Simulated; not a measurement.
**LuH2 (Fm-3m): phonon-mediated transition temperature**

Aim: the phonon-mediated transition temperature of LuH2 (Fm-3m) at ambient pressure, over a range of μ*. The cell shown first is a relaxed one, from steps not shown here.

Main program and level: unnamed code; DFT PBEsol, scalar-relativistic, plane waves, PAW; PAW set soft_1.

### 1. The cell after earlier relaxation steps

It takes space group Fm-3m (No. 225, cubic). The conventional cell has a = 4.958 Å, b = 4.958 Å, c = 4.958 Å, α = 90.00°, β = 90.00°, γ = 90.00°. Lu has 8 H at 2.15 Å nearest. H has 4 Lu at 2.15 Å nearest. Farther neighbours are not listed.

### 2. Electron–phonon run: q 2×2×2, k 8×8×8, scattering 12×12×12

The run that gives the couplings also evaluates McMillan's and Allen and Dynes's formulas and, where asked, the Eliashberg equations, over a range of μ*.

Input file input.yaml:

```yaml
crystal:
  lattice:
    - [0.0, 2.4790227639, 2.4790227639]
    - [2.4790227639, 0.0, 2.4790227639]
    - [2.4790227639, 2.4790227639, 0.0]
  atoms:
    - { symbol: Lu, position: [0.0, 0.0, 0.0] }
    - { symbol: H, position: [0.25, 0.25, 0.25] }
    - { symbol: H, position: [0.75, 0.75, 0.75] }
kpoints:
  mp_grid: { grid: [8, 8, 8] }
hamiltonian:
  xc: pbesol
  pseudopotentials: { kind: paw, paw: { folder: soft_1 }, xc_functional: pbe }
scf:
  occupations: { method: methfessel_paxton, width: 0.2 }
output:
  eigenvalues: true
phonons:
  method: dfpt
  qmesh: [2, 2, 2]
  temperatures: { t_max: 1000, t_step: 50 }
  qpath:
    path:
      - [[0.0, 0.0, 0.0], [0.5, 0.0, 0.5], [0.625, 0.25, 0.625]]
      - [[0.375, 0.375, 0.75], [0.0, 0.0, 0.0], [0.5, 0.5, 0.5], [0.5, 0.25, 0.75], [0.5, 0.0, 0.5]]
    npoints: 10
  electrical_resistivity:
    mesh: [12, 12, 12]
    temperatures: [20.0, 50.0, 77.0, 100.0, 150.0, 200.0, 300.0, 400.0, 600.0, 800.0]
  superconductivity: { mesh: [12, 12, 12] }
```

On the command line:

```bash
> dft run input.yaml --threads 4 --pin off --max-ram 12288MiB --backend cpu --events-out ev --progress --plain --runs-dir out
```

Numbers of over 12 decimals in the logs are rounded to 6 here.

The program printed:

```text
Engine: dft, aarch64-unknown-linux-gnu
Pseudopotentials: kind: paw
Pseudopotential: Lu, paw, valence charge 25, recommended cutoff 420 eV (normal), soft_1/Lu.paw
Pseudopotential: H, paw, valence charge 1, recommended cutoff 420 eV (normal), soft_1/H.paw
Functional definition: PBEsol
  exchange = pbesol_x
  correlation = pbesol_c
Crystal: 3 atoms, lattice volume = 30.470 Å³
Basis set: ecut = 420 eV, 609 PW (Γ), exchange–correlation on 48×48×48 points (8 copies of the dense FFT grid, shifted against one another)
Bands: 18, of which v1, the nominal top of the filled ones, is band 14 counted from 1 (13 counted from 0)
Symmetry: 48 space group operations
k-points: 29 of 512
Non-local potential: Lu, projectors of the file, l = 0: 3, l = 1: 2, l = 2: 2, l = 3: 3
Non-local potential: H, projectors of the file, l = 0: 2, l = 1: 1
PAW form: soft (Blöchl's): semilocal exchange-correlation on the pseudo side does not see the compensation charge
PAW frozen core: Lu, regenerated for the run's functional, and the local potential with it (the file was generated under x = pbe(κ = 0.804, μ = 0.219515), c = pbe(β = 0.066725))
PAW one-centre angular grid: Lu, 590 points (default); XC on 64 Gauss nodes
PAW one-centre angular grid: H, 110 points (default); XC on 64 Gauss nodes
Initial density: superposition of atomic densities (chi_scale 0.1, normalization cell, long waves kept (reshape's long-wave potential 0.00 eV rms))
Initial wavefunctions: pseudopotential atomic-orbital guess
Functional: x = pbesol(κ = 0.804, μ = 0.123457), c = pbesol(β = 0.046)
SCF iter   1: F=—  HF=-14646.320456 eV  |F-HF|=—  |Δ(HF+E_count)|=         —  Δρ=9.14e-2  dr2=2.08e0  ethr=3.10e-3  ⟨swp⟩=5.1  Hψ=3023  notcnv=0
preconditioner: auto → Kerker (q_TF=auto, 2.674 Å⁻¹)  [metal: Δε(μ)=0.060 eV  Ē_g=13.144 eV  σ=0.200 eV  W_gap=0.24  n_scr=14 (ndim 8)  ℏωp=33.6 eV  f_vac=0.000  D(μ)=1.12/eV (n_scr^D=14)]
SCF iter   2: F=—  HF=-14645.845608 eV  |F-HF|=—  |Δ(HF+E_count)|=   4.75e-1  S|Δr|=    0.00e0  Δρ=3.95e-2  dr2=4.51e-1  ethr=3.10e-3  ⟨swp⟩=3.5  Hψ=1535  notcnv=0  defer=10
preconditioner: auto → none  [insulator: Δε(μ)=0.214 eV  Ē_g=14.298 eV  σ=0.200 eV  W_gap=0.54  n_scr=14 (ndim 8)  ℏωp=33.6 eV  f_vac=0.000  D(μ)=1.12/eV (n_scr^D=14)  ε∞_Penn≈6.5]
SCF iter   3: F=—  HF=-14645.590625 eV  |F-HF|=—  |Δ(HF+E_count)|=   2.55e-1  S|Δr|=    0.00e0  Δρ=1.52e-2  dr2=5.21e-2  ethr=1.67e-3  ⟨swp⟩=3.7  Hψ=1470  notcnv=0  defer=10
SCF iter   4: F=—  HF=-14645.552350 eV  |F-HF|=—  |Δ(HF+E_count)|=   3.83e-2  S|Δr|=    0.00e0  Δρ=3.74e-3  dr2=1.77e-3  ethr=1.93e-4  ⟨swp⟩=3.3  Hψ=1593  notcnv=0  defer=10
SCF iter   5: F=—  HF=-14645.562099 eV  |F-HF|=—  |Δ(HF+E_count)|=   9.75e-3  S|Δr|=    0.00e0  Δρ=2.54e-3  dr2=1.11e-3  ethr=6.57e-6  ⟨swp⟩=3.0  Hψ=1512  notcnv=0  defer=10
SCF iter   6: F=—  HF=-14645.560900 eV  |F-HF|=—  |Δ(HF+E_count)|=   1.20e-3  S|Δr|=    0.00e0  Δρ=1.18e-4  dr2=1.99e-6  ethr=4.13e-6  ⟨swp⟩=3.2  Hψ=1132  notcnv=0  defer=10
SCF iter   7: F=—  HF=-14645.560896 eV  |F-HF|=—  |Δ(HF+E_count)|=   4.00e-6  S|Δr|=    0.00e0  Δρ=1.76e-5  dr2=2.42e-8  ethr=7.38e-9  ⟨swp⟩=3.7  Hψ=1307  notcnv=0  defer=10
SCF iter   8: F=—  HF=-14645.560896 eV  |F-HF|=—  |Δ(HF+E_count)|=   4.28e-8  S|Δr|=    0.00e0  Δρ=1.53e-6  dr2=3.80e-10  ethr=8.96e-11  ⟨swp⟩=3.0  Hψ=1251  notcnv=0  defer=10
SCF iter   9: F=-14645.560896 eV  HF=-14645.560896 eV  |F-HF|=3.64e-12  |Δ(HF+E_count)|=  2.55e-11  S|Δr|=    0.00e0  Δρ=1.48e-7  dr2=3.58e-12  ethr=1.00e-12  ⟨swp⟩=11.1  Hψ=4880  notcnv=0
SCF 1 converged in 9 iterations: F = -14645.560896 eV  dr2 = 3.58e-12
  greatest PAW one-centre occupation: 0.998 electrons in one spin orbital (limit 2), on the Lu atom at site 0 (counted from 0), in its partial waves of l = 0
phonons: the bands overlap, so this run is a metal and interpolates without the dipole-dipole term. If the crystal is really an insulator or semiconductor, its LO-TO splitting is missing
NSCF: frozen V_eff on 29 k-points
WARN: eigensolver did not converge in 2 slots of this pass, the one above among them; of largest residual over every band (k=8): 1 band(s) unlocked (lowest unlocked band 17, counted from 0; max residual 7.86e-5 eV among the unlocked bands, 7.86e-5 eV over every band); of lowest unlocked band (k=8): band 17
NSCF: frozen V_eff on 59 k-points
DFPT response loops at q = (0, 0, 0) (fractional): preconditioner auto → Kerker (q_TF=auto, 2.674 Å⁻¹) (partly filled bands, converged f_vac=0.000); β = 1.00, the filter's whole step (`scf.mixing.beta` (0.50) is not read by the response loops under this deck's `scf.mixing.preconditioner`; to damp them name `kerker` or `kerker_dos`, under which they read `scf.mixing.beta`, and type it under 1.00, their step now; both keys bind the ground state too); Broyden in place of MSR1
NSCF: frozen V_eff on 300 k-points
DFPT response loops at q = (0, 0, -0.5) (fractional): mixed as the last ones told, above
NSCF: frozen V_eff on 190 k-points
DFPT response loops at q = (0, -0.5, -0.5) (fractional): mixed as the last ones told, above
SCF iter   1: F=—  HF=-14646.320456 eV  |F-HF|=—  |Δ(HF+E_count)|=         —  Δρ=9.14e-2  dr2=2.08e0  ethr=3.10e-3  ⟨swp⟩=5.1  Hψ=3023  notcnv=0
SCF iter   2: F=—  HF=-14645.845608 eV  |F-HF|=—  |Δ(HF+E_count)|=   4.75e-1  S|Δr|=    0.00e0  Δρ=3.95e-2  dr2=4.51e-1  ethr=3.10e-3  ⟨swp⟩=3.5  Hψ=1535  notcnv=0  defer=10
SCF iter   3: F=—  HF=-14645.590625 eV  |F-HF|=—  |Δ(HF+E_count)|=   2.55e-1  S|Δr|=    0.00e0  Δρ=1.52e-2  dr2=5.21e-2  ethr=1.67e-3  ⟨swp⟩=3.7  Hψ=1470  notcnv=0  defer=10
SCF iter   4: F=—  HF=-14645.552350 eV  |F-HF|=—  |Δ(HF+E_count)|=   3.83e-2  S|Δr|=    0.00e0  Δρ=3.74e-3  dr2=1.77e-3  ethr=1.93e-4  ⟨swp⟩=3.3  Hψ=1593  notcnv=0  defer=10
SCF iter   5: F=—  HF=-14645.562099 eV  |F-HF|=—  |Δ(HF+E_count)|=   9.75e-3  S|Δr|=    0.00e0  Δρ=2.54e-3  dr2=1.11e-3  ethr=6.57e-6  ⟨swp⟩=3.0  Hψ=1512  notcnv=0  defer=10
SCF iter   6: F=—  HF=-14645.560900 eV  |F-HF|=—  |Δ(HF+E_count)|=   1.20e-3  S|Δr|=    0.00e0  Δρ=1.18e-4  dr2=1.99e-6  ethr=4.13e-6  ⟨swp⟩=3.2  Hψ=1132  notcnv=0  defer=10
SCF iter   7: F=—  HF=-14645.560896 eV  |F-HF|=—  |Δ(HF+E_count)|=   4.00e-6  S|Δr|=    0.00e0  Δρ=1.76e-5  dr2=2.42e-8  ethr=7.38e-9  ⟨swp⟩=3.7  Hψ=1307  notcnv=0  defer=10
SCF iter   8: F=—  HF=-14645.560896 eV  |F-HF|=—  |Δ(HF+E_count)|=   4.28e-8  S|Δr|=    0.00e0  Δρ=1.53e-6  dr2=3.80e-10  ethr=8.96e-11  ⟨swp⟩=3.0  Hψ=1251  notcnv=0  defer=10
SCF iter   9: F=-14645.560896 eV  HF=-14645.560896 eV  |F-HF|=5.46e-12  |Δ(HF+E_count)|=  2.55e-11  S|Δr|=    0.00e0  Δρ=1.48e-7  dr2=3.61e-12  ethr=1.00e-12  ⟨swp⟩=3.9  Hψ=2690  notcnv=0
SCF 2 converged in 9 iterations: F = -14645.560896 eV  dr2 = 3.61e-12
NSCF: frozen V_eff on 72 k-points
SCF converged after 9 iterations
Stability not checked: this state was not tested for a lower state beside it, because cold or Methfessel-Paxton smearing, or corrected tetrahedra, fill the levels in a way that the test cannot read (fill_not_monotonic; see scf.lower_state_search)
Free energy (F): -14645.560896 eV
Harris-Foulkes:  -14645.560896 eV  (|F-HF|=3.64e-12)
Internal energy: -14645.555720 eV  (E = F + TS)
E sigma→0 (E₀):  -14645.559602 eV
Entropy (-TS):   -0.005176 eV (-1.725 meV/atom)
Fermi energy:    13.792228 eV
--- Per-component energies (eV) ---
  E_band       = 11.262139
  E_kinetic    = 449.985199
  E_local      = -6799.826460  (includes V_loc(G=0)·N_el)
  E_nonlocal   = 684.414910
  E_hartree    = 2840.291999
  E_xc         = -226.287276
  E_vxc        = -278.203645  (∫ρ·V_xc dr)
  E_paw        = -7301.199800  (= ΣΔE_a)
  E_vpaw       = 274.309951  (= ΣTr[D̂ρ^β])
  E_aug_tail   = -0.001989  (compensation charges beyond the density's cutoff)
  E_ewald      = -4294.124188
  E_core_change = 1.191885  (= ΣΔE_core)
  E_smearing   = -0.005176  (= −TS)
  E_closure    = 0.000000  (closes the sum)
  Σ components = -14645.560896   (vs F -14645.560896, Δ=0.00e0)
--- Band table (eV; the first three rows and the last of 29) ---
  k-point 0: bands = [... 10 lower, 9.0809, 9.0809, 13.4633, 15.1909, 15.1909, 15.1909, 18.1652, 18.1652]
  k-point 1: bands = [... 10 lower, 9.0678, 9.0814, 12.1053, 15.3899, 15.3899, 16.9801, 17.9387, 17.9387]
  k-point 2: bands = [... 10 lower, 9.0451, 9.0824, 10.7430, 15.6054, 15.6054, 17.9772, 17.9772, 18.9705]
  k-point 28: bands = [... 10 lower, 9.0436, 9.3833, 9.3833, 12.6395, 15.6011, 20.1083, 20.5626, 20.5626]
--- Phonons (Γ-DFPT): 2 representative perturbations + reference (Σ response iterations 8) ---
  ASR residual: 1.918e-4 → 0.000e0 eV/Å²; symmetrization residual: 3.838e-9 eV/Å²
  ASR residual per site (eV/Å²): 1.92e-4 1.58e-5 1.58e-5
  Γ frequencies (cm⁻¹): 0.00 0.00 0.00 992.54 992.54 992.54 1182.79 1182.79 1182.79
--- Phonons (arbitrary-q DFPT): 3 irreducible q on the 2×2×2 mesh ---
  q = [0.0000, 0.0000, 0.0000] (star 1, of the zone-centre solve; hermiticity 1.06e-9, symmetrization 4.96e-12): -0.00 0.00 0.00 992.54 992.54 992.54 1182.79 1182.79 1182.79
  q = [0.0000, 0.0000, -0.5000] (star 4, 2 solved perturbations on 150 of 512 k-point pairs; hermiticity 1.71e-6, symmetrization 8.52e-7): 86.60 86.60 118.01 1024.17 1024.17 1032.13 1135.44 1135.44 1147.19
  q = [0.0000, -0.5000, -0.5000] (star 3, 4 solved perturbations in 308 linear systems a pass and spin channel, the states on 95 of 512 k-point pairs; hermiticity 1.02e-8, symmetrization 5.41e-10): 114.35 114.35 161.97 1022.74 1080.87 1080.87 1104.91 1104.91 1172.52
  sum rule: each row above includes the acoustic sum rule's correction from the zone centre's row sums; it moved no ω² by more than (2.06 cm⁻¹)²
  mesh force constants: q→R imaginary residual 1.40e-17; ASR residual 1.918e-4 → 0.000e0 eV/Å²; symmetrization residual 1.243e-14 eV/Å²
  interpolated dispersion: 62 rows × 9 modes
  density of states and harmonic sums: on the 22×22×22 q-mesh, interpolated from the force constants of a 2×2×2 supercell (no non-analytic term)
  largest difference from the sums on the solved wave vectors: F 7.26e-2 eV, S 1.05e-4 and C_V 3.22e-5 eV/K
  zero-point energy: 0.424649 eV/cell   skipped modes (ω ≤ 0): 3   left out of the sums: 3.13e-5 of the cell's modes: C_V's classical limit lies that fraction below 3 k_B per atom; for a crystal, a wire or a layer, F and S can be off by more, and a phonons.interpolated_qmesh denser along its periods is the remedy for the sampling
--- Electrical resistivity: potentials and phonons of a 2×2×2 supercell ---
  scattering by harmonic phonons alone, with no dipole-dipole term; scattering by other electrons, impurities, surfaces and spin disorder is left out, and so is spin–orbit coupling
  the resistivity is that of a variational response, whose dependence on the energy is improved iteratively
  at the Fermi level of each mesh (of a tensor a third of its trace):
           mesh   spin    states/(eV spin)  plasma energy (eV)         λ      λ_tr    ħω_log (meV)
       12×12×12                     0.2892              5.1121    0.2579    0.3336          24.989
          6×6×6                     0.2831              5.0583    0.2522    0.3232          25.326
          3×3×3                     0.2831              4.8080    0.2117    0.3149          28.527
  resistivity on the deck's mesh, µΩ·cm:
     T (K)       trace/3  mesh converged            xx            yy            zz    lowest order   relaxation time
     20.00     6.9892e-3              no     6.9892e-3     6.9892e-3     6.9892e-3       1.7485e-2         9.1071e-3
     50.00     5.8765e-1             yes     5.8765e-1     5.8765e-1     5.8765e-1       8.2967e-1         5.4356e-1
     77.00      1.7982e0             yes      1.7982e0      1.7982e0      1.7982e0        2.0432e0          1.5106e0
    100.00      2.8668e0             yes      2.8668e0      2.8668e0      2.8668e0        3.0852e0          2.3529e0
    150.00      5.0204e0             yes      5.0204e0      5.0204e0      5.0204e0        5.2571e0          4.0741e0
    200.00      7.0742e0             yes      7.0742e0      7.0742e0      7.0742e0        7.3847e0          5.7316e0
    300.00      1.1352e1             yes      1.1352e1      1.1352e1      1.1352e1        1.1897e1          9.2194e0
    400.00      1.6042e1             yes      1.6042e1      1.6042e1      1.6042e1        1.6871e1          1.3089e1
    600.00      2.6099e1             yes      2.6099e1      2.6099e1      2.6099e1        2.7482e1          2.1462e1
    800.00      3.6327e1             yes      3.6327e1      3.6328e1      3.6327e1        3.8246e1          3.0012e1
  mean free path at 20 K (of a tensor a third of its trace): 22090 nm by what each carries, 19686 by the Fermi surface alone
  mean free path at 50 K (of a tensor a third of its trace): 291 nm by what each carries, 234 by the Fermi surface alone
  mean free path at 77 K (of a tensor a third of its trace): 84.7 nm by what each carries, 76.5 by the Fermi surface alone
  mean free path at 100 K (of a tensor a third of its trace): 50.3 nm by what each carries, 48.0 by the Fermi surface alone
  mean free path at 150 K (of a tensor a third of its trace): 27.8 nm by what each carries, 27.4 by the Fermi surface alone
  mean free path at 200 K (of a tensor a third of its trace): 19.7 nm by what each carries, 19.4 by the Fermi surface alone
  mean free path at 300 K (of a tensor a third of its trace): 12.3 nm by what each carries, 12.1 by the Fermi surface alone
  mean free path at 400 K (of a tensor a third of its trace): 8.73 nm by what each carries, 8.58 by the Fermi surface alone
  mean free path at 600 K (of a tensor a third of its trace): 5.37 nm by what each carries, 5.27 by the Fermi surface alone
  mean free path at 800 K (of a tensor a third of its trace): 3.86 nm by what each carries, 3.79 by the Fermi surface alone
  the resistivity times a path that all electrons share, by the Fermi surface of the deck's mesh alone (a third of the trace): 1.376e-15 Ω·m²
  not converged in the mesh (λ; λ_tr; the resistivity at 20 K by 2.85 %): between neighbouring meshes, the two finest first, λ moves by 2.19 % and 16.08 %, λ_tr by 3.10 % and 2.57 % and the resistivity by up to 2.85 % and 14.04 %; an estimate, no bound, puts it up to 2.4e-7 % above the Boltzmann equation's exact value after up to 5 iterations (at most 30 are made, fewer where the estimate is under 1.0e-6 % of each spin channel's own resistivity)
  vibrations of 8 cells: unjudged by the run; compare a larger repeat
  the changes of the potential over all sites missed a rigid shift's by 0.00 % (the site terms' by 0.11 %)
  between the force constants' wavevectors the phonons are obtained by Fourier interpolation alone: along a vector of fewer than three repeats the shortest translation of the supercell is 7.012 Å, and under 7.500 Å the phonon self-energy is left out by default: enlarge phonons.supercell (under dfpt, phonons.qmesh)
--- Superconductivity: potentials and phonons of a 2×2×2 supercell ---
           mesh         λ    ħω_log (meV)  μ* declared at (meV)
       12×12×12    0.2579          24.989               70.356
          6×6×6    0.2522          25.326               71.123
          3×3×3    0.2117          28.527               77.500
  λ by the species' shares of the modes' patterns: Lu 0.1913, H 0.0666
  with the Fermi level up to 146.6 meV (the hardest mode) off, states and modes as they are: density of states 0.2777 to 0.2966 /eV of one spin and cell, λ 0.2509 to 0.2605
  transition temperature on the deck's mesh (K), isotropic and anisotropic, restricted to the Fermi surface (FSR) and over the full bandwidth (FBW), and the last with the density of states resolved in a narrower window:
        μ*   McMillan   Allen–Dynes      iso. FSR      iso. FBW    aniso. FSR    aniso. FBW  narrow window
      0.08      0.087         0.088    none_found    none_found         0.104         0.105          0.104
      0.10      0.024         0.024    none_found    none_found    none_found    none_found     none_found
      0.12      0.004         0.004    none_found    none_found    none_found    none_found     none_found
      0.13      0.001         0.001    none_found    none_found    none_found    none_found     none_found
      0.14      0.000         0.000    none_found    none_found    none_found    none_found     none_found
      0.16      0.000         0.000    none_found    none_found    none_found    none_found     none_found
      0.20      0.000         0.000    none_found    none_found    none_found    none_found     none_found
  none_found: no transition down to 0.1 K
  isotope coefficients −∂ln Tc/∂ln M under μ* = 0.13, the force constants as they are, of the isotropic transitions restricted to the Fermi surface and over the full bandwidth: Lu - and -, H - and -
  not converged in the mesh (λ): between neighbouring meshes, the two finest first, λ moves by 2.19 % and 16.08 % and the anisotropic transition temperature over the full bandwidth at μ* = 0.13 by nothing (neither mesh has one) and nothing (neither mesh has one); converged means that the two finest part by at most 2.00 % and 5.00 %
  vibrations of 8 cells: unjudged by the run; compare a larger repeat
  the changes of the potential over all sites missed a rigid shift's by 0.00 % (the site terms' by 0.11 %)
  between the force constants' wavevectors the phonons are obtained by Fourier interpolation alone: along a vector of fewer than three repeats the shortest translation of the supercell is 7.012 Å, and under 7.500 Å the phonon self-energy is left out by default: enlarge phonons.supercell (under dfpt, phonons.qmesh)
```

The job ended after 23 s (4 threads of Arm Neoverse V1, shared host; peak memory 0.55 GiB; 83 s of CPU time).

This step gave:

```yaml
volume_per_atom: 10.16 Å³/atom
metallic_on_mesh: yes
gap_on_the_k_mesh: 0 eV
zero_point_energy: 0.4246 eV/cell
share_of_imaginary_modes_in_the_plain_interpolation_between_solved_wavevectors: 0
highest_frequency_solved_or_plainly_interpolated: 1183 cm⁻¹
debye_temperature_second_moment: 1656 K
resistivity_at_300_k: 11.35 μΩ cm
coupling_constant_lambda: 0.2579
density_of_states_at_the_fermi_level: 0.2892 states/eV a spin and cell
log_mean_phonon_energy_omega_log: 24.99 meV
transport_coupling_constant_lambda_tr: 0.3336, 0.3336, 0.3336 (xx, yy, zz)
drude_plasma_energy: 5.112, 5.112, 5.112 eV (xx, yy, zz)
resistivity_times_mean_free_path: 13.76, 13.76, 13.76 × 10⁻¹⁶ Ω m² (xx, yy, zz)
second_moment_phonon_energy_omega: 70.36 meV
```

An empty cell: under 1 mK by a formula, or no transition down to the floor of the Eliashberg search. Transition temperatures:

```tsv
μ*	McMillan Tc (K)	Allen–Dynes Tc (K)	anisotropic Fermi-surface Tc (K)	anisotropic full bandwidth Tc (K)	anisotropic narrow window Tc (K)
0.08	0.0874	0.0883	0.104	0.105	0.104
0.1	0.0239	0.0241	-	-	-
0.12	0.00395	0.00398	-	-	-
0.13	0.0012	0.00121	-	-	-
0.14	-	-	-	-	-
0.16	-	-	-	-	-
0.2	-	-	-	-	-
```

(Part 1 of 2 ends here.)

[Logs are printed without paths, hosts, clocks, repeated set-up lines and the standing remarks that a program may print on its own settings, such as how far it seeks lower states.]

[Hosts, paths, dates, database ids (printed as entryN), source tags and the programs' standing remarks are cut or masked in the printed files.]
